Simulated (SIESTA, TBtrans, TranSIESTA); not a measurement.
# Transport through 5 layers of Pt in Au(100), on the host's in-plane sites (relaxed at zero bias, lead layers held), part 2 of 2

A study of how the conductance of 5 layers of Pt in Au(100), on the host's in-plane sites (relaxed at zero bias, lead layers held) changes with the level of theory. The current runs along the third cell vector; the first and last atoms are layers of the leads.

SIESTA 5.4.2, TranSIESTA 5.4.2 and TBtrans 5.4.2; PBE, numerical atomic orbitals (DZP), PseudoDojo norm-conserving files converted to PSML; other levels are named step by step (the session's first sound run).

So far, transmission at the Fermi level: step 5 (T(E) at 0 V, case PBE, DZP) 0.637. Also open channels of the lead: step 5 0.929.

### Step 7. T(E) at 0 V, case energy shift 0.02 Ry

This step: PBE, numerical atomic orbitals (DZP), PseudoDojo norm-conserving files converted to PSML; open system by non-equilibrium Green functions (TBtrans 5.4.2).

File TBT.fdf:

```
TS.Voltage 0 eV
%block TBT.k
  18 0 0 0.0
  0 18 0 0.0
  0 0 1 0.0
%endblock TBT.k
%block TBT.Contour.line
  from -1.02 eV to 1.02 eV
  delta 0.04 eV
  method mid-rule
%endblock TBT.Contour.line
TBT.T.Bulk true
TBT.DOS.Gf true
TBT.T.Eig 0
TBT.Elecs.Eta 0.0001 eV
%include DEV.fdf
```

Run with:

```console
> OMP_NUM_THREADS=1 mpirun -n 4 tbtrans TBT.fdf > short.tbt0.out
```

It took 1.8 min on 4 MPI ranks of Arm Neoverse V1, shared host; peak memory 0.23 GiB.

One spin. Transmission against energy, zero at the Fermi level:

```
energy (eV)  transmission
     -1.000         0.376
     -0.920         0.390
     -0.800         0.399
     -0.720         0.474
     -0.600         0.583
     -0.520         0.592
     -0.480         0.609
     -0.440         0.594
     -0.320         0.618
     -0.240         0.621
     -0.160         0.629
     -0.040         0.614
      0.000         0.634
      0.040         0.636
      0.160         0.681
      0.240         0.745
      0.320         0.778
      0.440         0.813
      0.520         0.852
      0.600         0.875
      0.720         0.867
      0.800         0.844
      0.920         0.848
      1.000         0.852
```

The conductance is 0.634 G0, 0.87 % under that of the case PBE, DZP. Per area that is a resistance of 0.00177 Ω µm², or 0.566 fΩ m² once the contact resistance of the lead's 0.9309 channels (thermal mean) is taken off.

### Step 8. The junction at zero bias, case basis SZP

This step: PBE, numerical atomic orbitals (SZP), PseudoDojo norm-conserving files converted to PSML; open system by non-equilibrium Green functions (TranSIESTA 5.4.2).

Changed here: basis SZP. A smaller basis is cheaper as a rule and a larger one more complete; the conductance shows what that is worth. The electrode was run again at this level first.

File DEV.fdf:

```
SystemLabel DEV
NumberOfAtoms 18
NumberOfSpecies 2
%block ChemicalSpeciesLabel
  1 79 Au
  2 78 Pt
%endblock ChemicalSpeciesLabel
LatticeConstant 1.0 Ang
%block LatticeVectors
  2.948635 0.000000 0.000000
  0.000000 2.948635 0.000000
  0.000000 0.000000 36.100792
%endblock LatticeVectors
AtomicCoordinatesFormat Ang
%block AtomicCoordinatesAndAtomicSpecies
  0.000000 0.000000 1.042500 1
  1.474318 1.474318 3.127500 1
  0.000000 0.000000 5.212500 1
  1.474318 1.474318 7.297500 1
  0.000001 0.000001 9.352948 1
  1.474318 1.474318 11.400217 1
  0.000000 0.000000 13.364208 2
  1.474318 1.474318 15.198900 2
  0.000000 0.000000 17.006402 2
  1.474318 1.474318 18.814143 2
  0.000000 0.000000 20.650567 2
  1.474318 1.474318 22.613630 1
  0.000001 0.000001 24.666155 1
  1.474318 1.474318 26.732148 1
  0.000000 0.000000 28.803292 1
  1.474318 1.474318 30.888292 1
  0.000000 0.000000 32.973292 1
  1.474318 1.474318 35.058292 1
%endblock AtomicCoordinatesAndAtomicSpecies
XC.Functional GGA
XC.Authors PBE
PAO.BasisSize SZP
PAO.EnergyShift 0.01 Ry
PAO.SplitNorm 0.15
Mesh.Cutoff 300 Ry
ElectronicTemperature 300 K
Spin non-polarized
MaxSCFIterations 200
SCF.MustConverge true
SCF.DM.Tolerance 0.002
SCF.H.Tolerance 0.03 eV
TS.SCF.DM.Tolerance 0.0001
TS.SCF.H.Tolerance 2.205e-04 Ry
SCF.Mixer.Method Pulay
SCF.Mixer.Weight 0.05
SCF.Mixer.History 10
WriteMullikenPop 1
%block kgrid.MonkhorstPack
  10 0 0 0.0
  0 10 0 0.0
  0 0 2 0.0
%endblock kgrid.MonkhorstPack
%block TS.Elecs
  Left
  Right
%endblock TS.Elecs
%block TS.Elec.Left
  HS ELEC.TSHS
  DM-init bulk
  chemical-potential Left
  semi-inf-direction -A3
  electrode-position 1
  bulk true
  Eta 0.0001 eV
  Out-of-core true
  tbt.Out-of-core false
%endblock TS.Elec.Left
%block TS.Elec.Right
  HS ELEC.TSHS
  DM-init bulk
  chemical-potential Right
  semi-inf-direction +A3
  electrode-position end -1
  bulk true
  Eta 0.0001 eV
  Out-of-core true
  tbt.Out-of-core false
%endblock TS.Elec.Right
%block TS.ChemPots
  Left
  Right
%endblock TS.ChemPots
%block TS.ChemPot.Left
  mu V/2
  contour.eq
    begin
      C-Left
      T-Left
    end
%endblock TS.ChemPot.Left
%block TS.Contour.C-Left
  part circle
  from -130.0 eV + V/2 to -10 kT + V/2
  points 40
  method g-legendre
%endblock TS.Contour.C-Left
%block TS.Contour.T-Left
  part tail
  from prev to inf
  points 10
  method g-fermi
%endblock TS.Contour.T-Left
%block TS.ChemPot.Right
  mu -V/2
  contour.eq
    begin
      C-Right
      T-Right
    end
%endblock TS.ChemPot.Right
%block TS.Contour.C-Right
  part circle
  from -130.0 eV - V/2 to -10 kT - V/2
  points 40
  method g-legendre
%endblock TS.Contour.C-Right
%block TS.Contour.T-Right
  part tail
  from prev to inf
  points 10
  method g-fermi
%endblock TS.Contour.T-Right
TS.Elecs.Neglect.Principal true
TS.Contours.Eq.Pole 2.5 eV
%block TS.Contours.nEq
  neq
%endblock TS.Contours.nEq
%block TS.Contour.nEq.neq
  part line
  from -|V|/2 - 5 kT to |V|/2 + 5 kT
  delta 0.02 eV
  method mid-rule
%endblock TS.Contour.nEq.neq
Diag.ParallelOverK true
SaveElectrostaticPotential true
DM.UseSaveDM true
SolutionMethod transiesta
TS.Voltage 0 eV
TS.SCF.dQ.Converge false
TS.Contours.nEq.Eta 0.005 eV
```

Run with:

```console
> OMP_NUM_THREADS=1 mpirun -n 4 siesta DEV.fdf > szp.scf0.out
```

It took 98 s on 4 MPI ranks; peak memory 0.83 GiB.

The open region is not held to a fixed charge; it ends 0.0085 electron over neutrality, which is small.

### Step 9. T(E) at 0 V, case basis SZP

This step: PBE, numerical atomic orbitals (SZP), PseudoDojo norm-conserving files converted to PSML; open system by non-equilibrium Green functions (TBtrans 5.4.2).

TBT.fdf is that of step 7.

Run with:

```console
> OMP_NUM_THREADS=1 mpirun -n 4 tbtrans TBT.fdf > szp.tbt0.out
```

Wall time 41 s (4 MPI ranks); peak memory 0.19 GiB.

One spin. The transmission by energy, zero at the Fermi level:

```
energy (eV)  transmission
     -1.000         0.387
     -0.920         0.348
     -0.880         0.408
     -0.800         0.431
     -0.720         0.481
     -0.640         0.537
     -0.600         0.596
     -0.520         0.598
     -0.440         0.621
     -0.360         0.607
     -0.320         0.635
     -0.240         0.636
     -0.160         0.627
     -0.120         0.621
     -0.040         0.629
      0.000         0.633
      0.040         0.638
      0.120         0.661
      0.160         0.673
      0.240         0.734
      0.320         0.771
      0.360         0.784
      0.440         0.807
      0.520         0.846
      0.600         0.874
      0.640         0.878
      0.680         0.880
      0.720         0.878
      0.800         0.868
      0.880         0.846
      0.920         0.847
      1.000         0.850
```

The conductance is 0.637 G0, within 0.5 % of that of the case PBE, DZP. Per area that is a resistance of 0.00176 Ω µm², or 0.563 fΩ m² once the contact resistance of the lead's 0.9366 channels (thermal mean) is taken off.

### Step 10. The junction at zero bias, case periodic cell

This step: PBE, numerical atomic orbitals (DZP), PseudoDojo norm-conserving files converted to PSML; periodic run of the junction (SIESTA 5.4.2).

Changed here: periodic cell. A periodic run needs no contour and no self-energies in its cycle; at zero bias it agrees with the open one where the leads screen well.

DEV.fdf: that of step 8 with these lines changed.

```diff
@@ -36,3 +36,3 @@
 XC.Authors PBE
-PAO.BasisSize SZP
+PAO.BasisSize DZP
 PAO.EnergyShift 0.01 Ry
@@ -44,6 +44,4 @@
 SCF.MustConverge true
-SCF.DM.Tolerance 0.002
-SCF.H.Tolerance 0.03 eV
-TS.SCF.DM.Tolerance 0.0001
-TS.SCF.H.Tolerance 2.205e-04 Ry
+SCF.DM.Tolerance 0.0001
+SCF.H.Tolerance 0.001 eV
 SCF.Mixer.Method Pulay
@@ -141,5 +139,3 @@
 DM.UseSaveDM true
-SolutionMethod transiesta
-TS.Voltage 0 eV
-TS.SCF.dQ.Converge false
-TS.Contours.nEq.Eta 0.005 eV
+SolutionMethod diagon
+TS.HS.Save true
```

Run with:

```console
> OMP_NUM_THREADS=1 mpirun -n 4 siesta DEV.fdf > periodic.scf0.out
```

Wall time 2.6 min (4 MPI ranks); peak memory 0.92 GiB.

Counted from each run's Fermi level, the end layer's on-site energies lie 0.018 eV from those of the bulk electrode, a small step on average.

### Step 11. Transmission at zero bias, case periodic cell

This step: PBE, numerical atomic orbitals (DZP), PseudoDojo norm-conserving files converted to PSML; Hamiltonian of the periodic cell between leads' self-energies (TBtrans 5.4.2).

TBT.fdf: that of step 9 with these lines changed.

```diff
@@ -1,2 +1,3 @@
 TS.Voltage 0 eV
+TBT.HS DEV.TSHS
 %block TBT.k
```

Run with:

```console
> OMP_NUM_THREADS=1 mpirun -n 4 tbtrans TBT.fdf > periodic.tbt0.out
```

Run time: 1.9 min. Hardware: 4 MPI ranks; peak memory 0.21 GiB.

One spin. The transmission by energy, zero at the Fermi level:

```
energy (eV)  transmission
     -1.000         0.368
     -0.960         0.375
     -0.880         0.343
     -0.840         0.413
     -0.800         0.411
     -0.720         0.476
     -0.680         0.534
     -0.640         0.531
     -0.560         0.592
     -0.520         0.597
     -0.440         0.611
     -0.400         0.557
     -0.360         0.618
     -0.280         0.638
     -0.240         0.632
     -0.200         0.635
     -0.120         0.625
     -0.080         0.659
     -0.040         0.637
      0.000         0.638
      0.040         0.636
      0.080         0.655
      0.120         0.670
      0.200         0.684
      0.240         0.743
      0.280         0.752
      0.360         0.790
      0.400         0.802
      0.440         0.812
      0.520         0.856
      0.560         0.870
      0.640         0.876
      0.680         0.867
      0.720         0.866
      0.800         0.845
      0.840         0.845
      0.880         0.846
      0.960         0.850
      1.000         0.852
```

The conductance is 0.641 G0, within 0.5 % of that of the case PBE, DZP. Per area that is a resistance of 0.00175 Ω µm², or 0.546 fΩ m² once the contact resistance of the lead's 0.9309 channels (thermal mean) is taken off.

### Step 12. The junction at zero bias, case functional LDA

This step: LDA, numerical atomic orbitals (DZP), PseudoDojo norm-conserving files converted to PSML; open system by non-equilibrium Green functions (TranSIESTA 5.4.2).

Changed here: functional LDA. The functional moves the levels of the channel against the Fermi level. The electrode was run again at this level first.

DEV.fdf: that of step 10 with these lines changed.

```diff
@@ -34,4 +34,4 @@
 %endblock AtomicCoordinatesAndAtomicSpecies
-XC.Functional GGA
-XC.Authors PBE
+XC.Functional LDA
+XC.Authors PW92
 PAO.BasisSize DZP
@@ -44,4 +44,6 @@
 SCF.MustConverge true
-SCF.DM.Tolerance 0.0001
-SCF.H.Tolerance 0.001 eV
+SCF.DM.Tolerance 0.002
+SCF.H.Tolerance 0.03 eV
+TS.SCF.DM.Tolerance 0.0001
+TS.SCF.H.Tolerance 2.205e-04 Ry
 SCF.Mixer.Method Pulay
@@ -139,3 +141,5 @@
 DM.UseSaveDM true
-SolutionMethod diagon
-TS.HS.Save true
+SolutionMethod transiesta
+TS.Voltage 0 eV
+TS.SCF.dQ.Converge false
+TS.Contours.nEq.Eta 0.005 eV
```

Run with:

```console
> OMP_NUM_THREADS=1 mpirun -n 4 siesta DEV.fdf > lda.scf0.out
```

Wall time 4.4 min (4 MPI ranks); peak memory 0.92 GiB.

The open region is not held to a fixed charge; it ends 0.01 electron over neutrality, which is small.

### Step 13. T(E) at 0 V, case functional LDA

This step: LDA, numerical atomic orbitals (DZP), PseudoDojo norm-conserving files converted to PSML; open system by non-equilibrium Green functions (TBtrans 5.4.2).

TBT.fdf: that of step 11 with these lines changed.

```diff
@@ -1,3 +1,2 @@
 TS.Voltage 0 eV
-TBT.HS DEV.TSHS
 %block TBT.k
```

Run with:

```console
> OMP_NUM_THREADS=1 mpirun -n 4 tbtrans TBT.fdf > lda.tbt0.out
```

Elapsed: 1.8 min, on 4 MPI ranks; peak memory 0.21 GiB.

One spin. Table of transmission by energy, zero at the Fermi level:

```
energy (eV)  transmission
     -1.000         0.394
     -0.920         0.384
     -0.800         0.390
     -0.720         0.462
     -0.600         0.572
     -0.520         0.596
     -0.440         0.604
     -0.320         0.620
     -0.280         0.657
     -0.240         0.656
     -0.160         0.637
     -0.040         0.642
      0.000         0.631
      0.040         0.639
      0.160         0.680
      0.240         0.746
      0.320         0.782
      0.440         0.817
      0.520         0.859
      0.600         0.877
      0.640         0.877
      0.720         0.868
      0.800         0.844
      0.920         0.849
      1.000         0.854
```

The conductance is 0.640 G0, within 0.5 % of that of the case PBE, DZP. Per area that is a resistance of 0.00175 Ω µm², or 0.556 fΩ m² once the contact resistance of the lead's 0.9364 channels (thermal mean) is taken off.

### Step 14. The ladder of levels

This step: transmission of one junction over levels of basis, functional and code, with cost (SIESTA post-processed).

The levels are set side by side. They share one geometry, unless a row names other leads, so they differ by the settings that each row names.

Times from shared hosts. Ladder, by row:

```
               level  program  T at E_F, sum over listed spins  conductance (G0)  r.m.s. of T(E) from the first row  core-minutes, all zero-bias steps
            PBE, DZP  TBtrans                           0.6368            0.6392                                  0                              24.47
energy shift 0.02 Ry  TBtrans                           0.6343            0.6336                           0.008014                              22.24
           basis SZP  TBtrans                           0.6326             0.637                            0.01579                               9.62
       periodic cell  TBtrans                           0.6381            0.6405                           0.003512                              18.49
      functional LDA  TBtrans                           0.6306            0.6396                             0.0116                              25.62
```

1e-10 stands for smaller values and for energies where a level's lead has no channel. Transmission against energy, zero at the Fermi level:

```
energy (eV)  PBE, DZP  energy shift 0.02 Ry  basis SZP  periodic cell  functional LDA
     -1.000     0.368                 0.376      0.387          0.368           0.394
     -0.920     0.375                 0.390      0.348          0.375           0.384
     -0.800     0.408                 0.399      0.431          0.411           0.390
     -0.720     0.475                 0.474      0.481          0.476           0.462
     -0.600     0.589                 0.583      0.596          0.595           0.572
     -0.520     0.593                 0.592      0.598          0.597           0.596
     -0.440     0.617                 0.594      0.621          0.611           0.604
     -0.400     0.556                 0.549      0.582          0.557           0.587
     -0.320     0.622                 0.618      0.635          0.625           0.620
     -0.200     0.624                 0.618      0.627          0.635           0.615
     -0.120     0.624                 0.621      0.621          0.625           0.620
      0.000     0.637                 0.634      0.633          0.638           0.631
      0.120     0.667                 0.669      0.661          0.670           0.668
      0.200     0.683                 0.662      0.644          0.684           0.668
      0.320     0.776                 0.778      0.771          0.777           0.782
      0.400     0.802                 0.804      0.796          0.802           0.808
      0.480     0.814                 0.813      0.813          0.815           0.818
      0.600     0.875                 0.875      0.874          0.876           0.877
      0.640     0.877                 0.874      0.878          0.876           0.877
      0.680     0.867                 0.867      0.880          0.867           0.867
      0.720     0.868                 0.867      0.878          0.866           0.868
      0.800     0.844                 0.844      0.868          0.845           0.844
      0.880     0.846                 0.847      0.846          0.846           0.847
      1.000     0.852                 0.852      0.850          0.852           0.854
```

### Step 15. Self-consistent junction, 0 V: lead_nz = 1

This step: PBE, numerical atomic orbitals (DZP), PseudoDojo norm-conserving files converted to PSML; open system by non-equilibrium Green functions (TranSIESTA 5.4.2).

Changed here: lead nz 1. The electrode was run again at this level first.

DEV.fdf: that of step 12 with these lines changed.

```diff
@@ -34,4 +34,4 @@
 %endblock AtomicCoordinatesAndAtomicSpecies
-XC.Functional LDA
-XC.Authors PW92
+XC.Functional GGA
+XC.Authors PBE
 PAO.BasisSize DZP
@@ -42,3 +42,3 @@
 Spin non-polarized
-MaxSCFIterations 200
+MaxSCFIterations 75
 SCF.MustConverge true
```

Run with:

```console
> OMP_NUM_THREADS=1 mpirun -n 4 siesta DEV.fdf > dzp.v0.scf0.out
```

The job ended after 4.6 min (4 MPI ranks; peak memory 0.92 GiB).

The open region is not held to a fixed charge; it ends 0.038 electron over neutrality, which can shift levels.

### Step 16. Transmission at zero bias: lead_nz = 1

This step: PBE, numerical atomic orbitals (DZP), PseudoDojo norm-conserving files converted to PSML; open system by non-equilibrium Green functions (TBtrans 5.4.2).

TBT.fdf is that of step 13.

Run with:

```console
> OMP_NUM_THREADS=1 mpirun -n 4 tbtrans TBT.fdf > dzp.v0.tbt0.out
```

Wall time 1.8 min (4 MPI ranks); peak memory 0.21 GiB.

One spin. The transmission by energy, zero at the Fermi level:

energy (eV), transmission and a bar from the least value:
```
   -1.000      0.320 
   -0.920      0.358 ##
   -0.800      0.371 ###
   -0.720      0.457 #######
   -0.600      0.554 #############
   -0.520      0.572 ##############
   -0.440      0.595 ###############
   -0.320      0.611 ################
   -0.240      0.620 ################
   -0.160      0.626 #################
   -0.040      0.634 #################
    0.000      0.632 #################
    0.040      0.628 #################
    0.160      0.680 ####################
    0.240      0.746 #######################
    0.320      0.775 #########################
    0.440      0.801 ##########################
    0.520      0.842 ############################
    0.600      0.860 #############################
    0.720      0.864 ##############################
    0.800      0.850 #############################
    0.920      0.873 ##############################
    1.000      0.870 ##############################
```

The conductance is 0.636 G0, 0.55 % under that of the case PBE, DZP. Per area that is a resistance of 0.00177 Ω µm², or 0.485 fΩ m² once the contact resistance of the lead's 0.8765 channels (thermal mean) is taken off.

### Step 17. What came out

```yaml
conductance_pbe_dzp: 0.639 G₀
conductance_energy_shift_0p02_ry: 0.634 G₀
conductance_basis_szp: 0.637 G₀
conductance_periodic_cell: 0.641 G₀
conductance_functional_lda: 0.640 G₀
conductance_lead_nz_1_no_harm_here: 0.636 G₀
largest_force_component_left_on_a_free_atom_in_the_relaxation_shown_at_its_settings: 0.0293 eV/Å
```

**Reading.** The conductance is 0.639 G0 by PBE, DZP and spans 0.634 (energy shift 0.02 Ry) to 0.641 G0 (periodic cell) over the 5 levels of the ladder counted here; side tests aren't counted. So the choice hardly matters here. In the case PBE, DZP the junction passes 69 % of what the lead's channels allow. Among rungs that give a conductance the cost spans 9.6 to 26 core-minutes on shared hosts, where costs within about 30 % count as alike and the number of cycles enters too; among the ladder's rungs the cheapest within 10 % of the conductance by PBE, DZP is basis SZP, a match at the Fermi level that need not hold over the whole curve. The transverse mesh and the energy step were not refined, so the conductance is not shown to be converged. TranSIESTA warns that the electrodes have fewer than the 20 k-points along the current that it recommends. The film keeps the host's in-plane lattice and layer stacking, a strained phase that need not be stable. Spin-orbit coupling is left out. Of the session's 20 records, 5 are not shown: repeated electrode runs and relaxations, cycles of the same form as earlier ones, some side tests of settings, or summaries that rest on unsound runs.

[Logs are printed without paths, hosts, clocks, repeated set-up lines and the standing remarks that a program may print on its own settings, such as how far it seeks lower states.]

[Hosts, paths, dates, database ids (printed as entryN), source tags and the programs' standing remarks are cut or masked in the printed files.]
